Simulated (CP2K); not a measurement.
# Near-edge X-ray absorption of 2-formylimidazole by TDDFT, part 2 of 2

Where do the core excitations of 2-formylimidazole lie (C K edge), and which settings decide that?

CP2K 2026.2; core excitations of 2-formylimidazole by linear-response TDDFT with core-valence separation.

So far. Step 2 (Relaxing the start structure): The optimisation converged. Bond lengths (Å): O1–C2 1.226, C2–C3 1.464, C3–N4 1.334, C3–N7 1.387, N4–C5 1.364, C5–C6 1.391, C6–N7 1.366, C–H 1.084 to 1.122, N–H 1.016.

## Step 4: GW2X correction, C K edge

Level of this step: core excitations by linear-response TDDFT with core-valence separation, all-electron GAPW, PBEh(45%), GW2X correction of the core level (CP2K).

Changed: GW2X switched on. The orbitals of the earlier run with this functional and basis are copied in, so most of the SCF is skipped.

run.inp reads:

```
&GLOBAL
  PROJECT mol
  RUN_TYPE ENERGY
  PRINT_LEVEL LOW
  PREFERRED_DIAG_LIBRARY SCALAPACK
&END GLOBAL
&FORCE_EVAL
  &DFT
    BASIS_SET_FILE_NAME EMSL_BASIS_SETS
    POTENTIAL_FILE_NAME POTENTIAL
    AUTO_BASIS RI_XAS MEDIUM
    CHARGE 0
    &MGRID
      CUTOFF 300
      REL_CUTOFF 50
      NGRIDS 5
    &END MGRID
    &QS
      METHOD GAPW
    &END QS
    &POISSON
      PERIODIC NONE
      PSOLVER WAVELET
    &END POISSON
    &SCF
      SCF_GUESS RESTART
      EPS_SCF 1.0E-07
      MAX_SCF 60
    &END SCF
    &XC
      &XC_FUNCTIONAL
        &HYB_GGA_XC_PBEH
          _BETA 0.45
        &END HYB_GGA_XC_PBEH
      &END XC_FUNCTIONAL
      &HF
        FRACTION 0.45
        &MEMORY
          MAX_MEMORY 4800
        &END MEMORY
      &END HF
    &END XC
    &XAS_TDP
      &DONOR_STATES
        DEFINE_EXCITED BY_INDEX
        ATOM_LIST 2 3 5 6
        STATE_TYPES 1s 1s 1s 1s
        N_SEARCH 7
        LOCALIZE
      &END DONOR_STATES
      TAMM_DANCOFF T
      N_EXCITED 30
      GRID C 150 200
      &KERNEL
        RI_REGION 3
        &XC_FUNCTIONAL
          &HYB_GGA_XC_PBEH
            _BETA 0.45
          &END HYB_GGA_XC_PBEH
        &END XC_FUNCTIONAL
        &EXACT_EXCHANGE
          FRACTION 0.45
        &END EXACT_EXCHANGE
      &END KERNEL
      &GW2X
      &END GW2X
    &END XAS_TDP
    &LOCALIZE
    &END LOCALIZE
  &END DFT
  &SUBSYS
    &CELL
      ABC 14 14 14
      PERIODIC NONE
    &END CELL
    &TOPOLOGY
      &CENTER_COORDINATES
      &END CENTER_COORDINATES
    &END TOPOLOGY
    &COORD
      O    -2.829272    1.054694    0.274801
      C    -2.043792    0.123292    0.138974
      C    -0.586716    0.236108    0.054831
      N     0.161722    1.340026    0.096653
      C     1.454242    0.918487   -0.018010
      C     1.514917   -0.466246   -0.132915
      N     0.215759   -0.886722   -0.085515
      H    -2.413082   -0.934084    0.068348
      H     2.284055    1.618779   -0.014055
      H     2.345258   -1.154835   -0.238846
      H    -0.103092   -1.849498   -0.144266
    &END COORD
    &KIND O
      BASIS_SET aug-cc-pVDZ
      POTENTIAL ALL
    &END KIND
    &KIND C
      BASIS_SET aug-cc-pVDZ
      POTENTIAL ALL
    &END KIND
    &KIND N
      BASIS_SET aug-cc-pVDZ
      POTENTIAL ALL
    &END KIND
    &KIND H
      BASIS_SET aug-cc-pVDZ
      POTENTIAL ALL
    &END KIND
  &END SUBSYS
&END FORCE_EVAL
```

Command:

```sh
> OMP_NUM_THREADS=2 cp2k.psmp -i run.inp -o run.out
```

Numbers of over 12 decimals in the logs are rounded to 6 here.

The program printed:

```text
 [... SCF ...]
 Total energy:                                              -339.216291
 [...]
  # Start of calculations for donor state of type 1s for atom   3 of kind C
    The following localized MO(s) have been associated with the donor state(s)
    based on the overlap with the components of a minimal STO basis:
                                             Spin   MO index     overlap(sum)
                                                1          5          0.99481
    The next best overlap for spin 1 is 0.00000 for MO with index    1
    Mulliken population analysis retricted to the associated MO(s) yields:
                                                  Spin  MO index     charge
                                                     1         5      0.995
    - GW2X correction for donor MO with spin  1 and MO index    5:
                             iteration                convergence (eV)
                                     1                       11.568453
                                     2                        2.104347
                                     3                        0.027331
                                     4                        0.000004
      Final GW2X shift for this donor MO (eV):   5.398476
    Calculations done:
    First singlet XAS excitation energy (eV):                287.825139
    Ionization potentials for XPS (GW2X):                    293.487017
  # Start of calculations for donor state of type 1s for atom   5 of kind C
    The following localized MO(s) have been associated with the donor state(s)
    based on the overlap with the components of a minimal STO basis:
                                             Spin   MO index     overlap(sum)
                                                1          7          0.98969
    The next best overlap for spin 1 is 0.00000 for MO with index    1
    Mulliken population analysis retricted to the associated MO(s) yields:
                                                  Spin  MO index     charge
                                                     1         7      0.989
    - GW2X correction for donor MO with spin  1 and MO index    7:
                             iteration                convergence (eV)
[...]
Final GW2X shift for this donor MO (eV):   5.712317
    Calculations done:
    First singlet XAS excitation energy (eV):                288.218030
    Ionization potentials for XPS (GW2X):                    292.714316
  # Computing the RI 3-center Exchange integrals for batch    2(/   2) of 2 atoms of kind: C
  # Start of calculations for donor state of type 1s for atom   2 of kind C
    The following localized MO(s) have been associated with the donor state(s)
    based on the overlap with the components of a minimal STO basis:
                                             Spin   MO index     overlap(sum)
                                                1          4          0.99567
    The next best overlap for spin 1 is 0.00000 for MO with index    1
    Mulliken population analysis retricted to the associated MO(s) yields:
                                                  Spin  MO index     charge
                                                     1         4      0.996
    - GW2X correction for donor MO with spin  1 and MO index    4:
                             iteration                convergence (eV)
[...]
Final GW2X shift for this donor MO (eV):   6.555872
    Calculations done:
    First singlet XAS excitation energy (eV):                288.184958
    Ionization potentials for XPS (GW2X):                    295.442111
  # Start of calculations for donor state of type 1s for atom   6 of kind C
    The following localized MO(s) have been associated with the donor state(s)
    based on the overlap with the components of a minimal STO basis:
                                             Spin   MO index     overlap(sum)
                                                1          6          0.99021
    The next best overlap for spin 1 is 0.00000 for MO with index    1
    Mulliken population analysis retricted to the associated MO(s) yields:
                                                  Spin  MO index     charge
                                                     1         6      0.990
    - GW2X correction for donor MO with spin  1 and MO index    6:
                             iteration                convergence (eV)
[...]
3                        0.038512
                                     4                        0.000009
      Final GW2X shift for this donor MO (eV):   5.589871
    Calculations done:
    First singlet XAS excitation energy (eV):                287.830176
    Ionization potentials for XPS (GW2X):                    293.208129
  !===========================================================================!
  !     End of TDDFPT driven X-rays absorption spectroscopy calculations      !
  !===========================================================================!
 ENERGY| Total FORCE_EVAL ( QS ) energy [hartree]           -337.562688
```

It took 37 s on 2 threads of Arm Neoverse V2, shared host; peak memory 2.5 GiB; 65 s of CPU time.

The closing ENERGY line (-337.563 Ha) differs from the SCF total energy (-339.216 Ha); it is printed after the GW2X step and isn't used here.

Against PBEh(45%) in aug-cc-pVDZ, the leading lines move by +6.56 eV (C2, to 288.19), +5.39 eV (C3, to 287.82), +5.71 eV (C5, to 288.22) and +5.59 eV (C6, to 287.83).

```csv
atom,GW2X shift (eV),core ionisation energy (eV),leading line (eV),term value (eV)
C2,6.56,295.44,288.19,7.25
C3,5.40,293.49,287.82,5.67
C5,5.71,292.71,288.22,4.49
C6,5.59,293.21,287.83,5.38
```

## Step 5: Another basis, C K edge

Changed: basis from aug-cc-pVDZ to 6-31G*.

run.inp reads:

```
&GLOBAL
  PROJECT mol
  RUN_TYPE ENERGY
  PRINT_LEVEL LOW
  PREFERRED_DIAG_LIBRARY SCALAPACK
&END GLOBAL
&FORCE_EVAL
  &DFT
    BASIS_SET_FILE_NAME EMSL_BASIS_SETS
    POTENTIAL_FILE_NAME POTENTIAL
    AUTO_BASIS RI_XAS MEDIUM
    CHARGE 0
    &MGRID
      CUTOFF 300
      REL_CUTOFF 50
      NGRIDS 5
    &END MGRID
    &QS
      METHOD GAPW
    &END QS
    &POISSON
      PERIODIC NONE
      PSOLVER WAVELET
    &END POISSON
    &SCF
      SCF_GUESS ATOMIC
      EPS_SCF 1.0E-07
      MAX_SCF 60
    &END SCF
    &XC
      &XC_FUNCTIONAL
        &HYB_GGA_XC_PBEH
          _BETA 0.45
        &END HYB_GGA_XC_PBEH
      &END XC_FUNCTIONAL
      &HF
        FRACTION 0.45
        &MEMORY
          MAX_MEMORY 4800
        &END MEMORY
      &END HF
    &END XC
    &XAS_TDP
      &DONOR_STATES
        DEFINE_EXCITED BY_INDEX
        ATOM_LIST 2 3 5 6
        STATE_TYPES 1s 1s 1s 1s
        N_SEARCH 7
        LOCALIZE
      &END DONOR_STATES
      TAMM_DANCOFF T
      N_EXCITED 30
      GRID C 150 200
      &KERNEL
        RI_REGION 3
        &XC_FUNCTIONAL
          &HYB_GGA_XC_PBEH
            _BETA 0.45
          &END HYB_GGA_XC_PBEH
        &END XC_FUNCTIONAL
        &EXACT_EXCHANGE
          FRACTION 0.45
        &END EXACT_EXCHANGE
      &END KERNEL
    &END XAS_TDP
    &LOCALIZE
    &END LOCALIZE
  &END DFT
  &SUBSYS
    &CELL
      ABC 14 14 14
      PERIODIC NONE
    &END CELL
    &TOPOLOGY
      &CENTER_COORDINATES
      &END CENTER_COORDINATES
    &END TOPOLOGY
    &COORD
      O    -2.829272    1.054694    0.274801
      C    -2.043792    0.123292    0.138974
      C    -0.586716    0.236108    0.054831
      N     0.161722    1.340026    0.096653
      C     1.454242    0.918487   -0.018010
      C     1.514917   -0.466246   -0.132915
      N     0.215759   -0.886722   -0.085515
      H    -2.413082   -0.934084    0.068348
      H     2.284055    1.618779   -0.014055
      H     2.345258   -1.154835   -0.238846
      H    -0.103092   -1.849498   -0.144266
    &END COORD
    &KIND O
      BASIS_SET 6-31G*
      POTENTIAL ALL
    &END KIND
    &KIND C
      BASIS_SET 6-31G*
      POTENTIAL ALL
    &END KIND
    &KIND N
      BASIS_SET 6-31G*
      POTENTIAL ALL
    &END KIND
    &KIND H
      BASIS_SET 6-31G*
      POTENTIAL ALL
    &END KIND
  &END SUBSYS
&END FORCE_EVAL
```

The program printed:

```text
 [... SCF ...]
 Total energy:                                              -339.159276
 [...]
  # Start of calculations for donor state of type 1s for atom   3 of kind C
    The following localized MO(s) have been associated with the donor state(s)
    based on the overlap with the components of a minimal STO basis:
                                             Spin   MO index     overlap(sum)
                                                1          5          0.99974
[...]
Mulliken population analysis retricted to the associated MO(s) yields:
                                                  Spin  MO index     charge
                                                     1         6      1.000
    Calculations done:
    First singlet XAS excitation energy (eV):                282.250915
  !===========================================================================!
  !     End of TDDFPT driven X-rays absorption spectroscopy calculations      !
  !===========================================================================!
 ENERGY| Total FORCE_EVAL ( QS ) energy [hartree]           -339.159276
```

Wall time 48 s (2 threads); peak memory 1.5 GiB.

Against PBEh(45%) in aug-cc-pVDZ, the leading lines move by +0.05 eV (C2, to 281.68), +0.05 eV (C3, to 282.48), +0.09 eV (C5, to 282.60) and +0.01 eV (C6, to 282.25). The next line of C2 over the strength cut lies 5.85 eV higher, against 4.75.

```csv
atom,energy (eV),states,"strength, one atom"
"C2 (bonded to C, O and H)",281.68,1,0.0591
,287.53,1,0.0129
,287.56,1,0.0320
,289.10,1,0.0021
C3 (bonded to C and 2 N),282.48,1,0.0274
,285.60,1,0.0347
,287.05,1,0.0040
,287.51,1,0.0067
"C5 (bonded to C, N and H)",282.60,1,0.0522
,283.14,1,0.0039
,286.50,1,0.0215
,287.29,1,0.0114
"C6 (bonded to C, N and H)",282.25,1,0.0474
,285.07,1,0.0077
,286.22,1,0.0281
,287.30,1,0.0144
```

## Step 6: A changed run, C K edge

In this try the input is made faulty on purpose, to show what that does.

run.inp reads:

```
&GLOBAL
  PROJECT mol
  RUN_TYPE ENERGY
  PRINT_LEVEL LOW
  PREFERRED_DIAG_LIBRARY SCALAPACK
&END GLOBAL
&FORCE_EVAL
  &DFT
    BASIS_SET_FILE_NAME EMSL_BASIS_SETS
    POTENTIAL_FILE_NAME POTENTIAL
    AUTO_BASIS RI_XAS MEDIUM
    CHARGE 0
    &MGRID
      CUTOFF 300
      REL_CUTOFF 50
      NGRIDS 5
    &END MGRID
    &QS
      METHOD GAPW
    &END QS
    &POISSON
      PERIODIC NONE
      PSOLVER WAVELET
    &END POISSON
    &SCF
      SCF_GUESS RESTART
      EPS_SCF 1.0E-07
      MAX_SCF 60
    &END SCF
    &XC
      &XC_FUNCTIONAL
        &HYB_GGA_XC_PBEH
          _BETA 0.45
        &END HYB_GGA_XC_PBEH
      &END XC_FUNCTIONAL
      &HF
        FRACTION 0.45
        &MEMORY
          MAX_MEMORY 4800
        &END MEMORY
      &END HF
    &END XC
    &XAS_TDP
      &DONOR_STATES
        DEFINE_EXCITED BY_INDEX
        ATOM_LIST 2 3 5 6
        STATE_TYPES 1s 1s 1s 1s
        N_SEARCH 7
        LOCALIZE
      &END DONOR_STATES
      TAMM_DANCOFF T
      N_EXCITED 30
      GRID C 10 15
      &KERNEL
        RI_REGION 3
        &XC_FUNCTIONAL
          &HYB_GGA_XC_PBEH
            _BETA 0.45
          &END HYB_GGA_XC_PBEH
        &END XC_FUNCTIONAL
        &EXACT_EXCHANGE
          FRACTION 0.45
        &END EXACT_EXCHANGE
      &END KERNEL
    &END XAS_TDP
    &LOCALIZE
    &END LOCALIZE
  &END DFT
  &SUBSYS
    &CELL
      ABC 14 14 14
      PERIODIC NONE
    &END CELL
    &TOPOLOGY
      &CENTER_COORDINATES
      &END CENTER_COORDINATES
    &END TOPOLOGY
    &COORD
      O    -2.829272    1.054694    0.274801
      C    -2.043792    0.123292    0.138974
      C    -0.586716    0.236108    0.054831
      N     0.161722    1.340026    0.096653
      C     1.454242    0.918487   -0.018010
      C     1.514917   -0.466246   -0.132915
      N     0.215759   -0.886722   -0.085515
      H    -2.413082   -0.934084    0.068348
      H     2.284055    1.618779   -0.014055
      H     2.345258   -1.154835   -0.238846
      H    -0.103092   -1.849498   -0.144266
    &END COORD
    &KIND O
      BASIS_SET aug-cc-pVDZ
      POTENTIAL ALL
    &END KIND
    &KIND C
      BASIS_SET aug-cc-pVDZ
      POTENTIAL ALL
    &END KIND
    &KIND N
      BASIS_SET aug-cc-pVDZ
      POTENTIAL ALL
    &END KIND
    &KIND H
      BASIS_SET aug-cc-pVDZ
      POTENTIAL ALL
    &END KIND
  &END SUBSYS
&END FORCE_EVAL
```

The program printed:

```text
 [... SCF ...]
 Total energy:                                              -339.216291
 [...]
  # Start of calculations for donor state of type 1s for atom   3 of kind C
    The following localized MO(s) have been associated with the donor state(s)
    based on the overlap with the components of a minimal STO basis:
                                             Spin   MO index     overlap(sum)
                                                1          5          0.99481
[...]
Mulliken population analysis retricted to the associated MO(s) yields:
                                                  Spin  MO index     charge
                                                     1         6      0.990
    Calculations done:
    First singlet XAS excitation energy (eV):                282.251560
  !===========================================================================!
  !     End of TDDFPT driven X-rays absorption spectroscopy calculations      !
  !===========================================================================!
 ENERGY| Total FORCE_EVAL ( QS ) energy [hartree]           -339.216291
```

Wall time 22 s (2 threads); peak memory 2.2 GiB; 37 s of CPU time.

The input has a fault: the atomic grid of the kernel is far too coarse. Against PBEh(45%) in aug-cc-pVDZ, the leading lines move by 0.00 eV (C2, to 281.63), 0.00 eV (C3, to 282.43), +0.01 eV (C5, to 282.52) and +0.01 eV (C6, to 282.25).

```csv
atom,energy (eV),states,"strength, one atom"
"C2 (bonded to C, O and H)",281.63,1,0.0592
,286.38,1,0.0150
,287.32,1,0.0080
,287.59,1,0.0051
C3 (bonded to C and 2 N),282.43,1,0.0272
,285.24,1,0.0337
,286.77,1,0.0038
,286.97,1,0.0050
"C5 (bonded to C, N and H)",282.52,1,0.0509
,283.15,1,0.0054
,285.02,1,0.0058
,285.45,1,0.0047
"C6 (bonded to C, N and H)",282.25,1,0.0473
,284.79,1,0.0079
,285.01,1,0.0115
,285.92,1,0.0040
```

## Step 7: The C K edge level by level

```
           level  exact exchange (%)  C2 (eV)  C3 (eV)  C5 (eV)  C6 (eV)
       PBEh(45%)                  45   281.63   282.43   282.51   282.24
PBEh(45%) + GW2X                  45   288.19   287.82   288.22   287.83
```

Leading lines.

## Step 8: What came out

| Item | Value |
| --- | --- |
| C 1s ionisation energy, PBEh(45%) + GW2X | C2 295.44, C3 293.49, C5 292.71 and C6 293.21 eV |
| C K edge, leading lines, PBEh(45%) + GW2X | C2 288.19 eV, C3 287.82 eV, C5 288.22 eV and C6 287.83 eV |

**Reading.** At PBEh(45%) + GW2X the leading lines run from C3 (bonded to C and 2 N) to C5 (bonded to C, N and H) over 0.40 eV. Not shown: BHandHLYP at the C K edge, which gave a spurious low root or one that runs against the share of exact exchange. Lines are vertical, at one geometry, with no vibrational structure. GW2X ionisation energies and lines can be off by 1 to 2 eV either way, and a good line position may hide errors that cancel. These values hold no scalar relativity, about 0.1 eV for C 1s. Rydberg lines, and the discretised continuum above threshold, depend on the basis and the box.

[Banner, clock and machine lines of the logs are left out without a mark of their own.]

[Logs are printed without paths, hosts, clocks, repeated set-up lines and the standing remarks that a program may print on its own settings, such as how far it seeks lower states.]

[Hosts, paths, dates, database ids (printed as entryN), source tags and the programs' standing remarks are cut or masked in the printed files.]
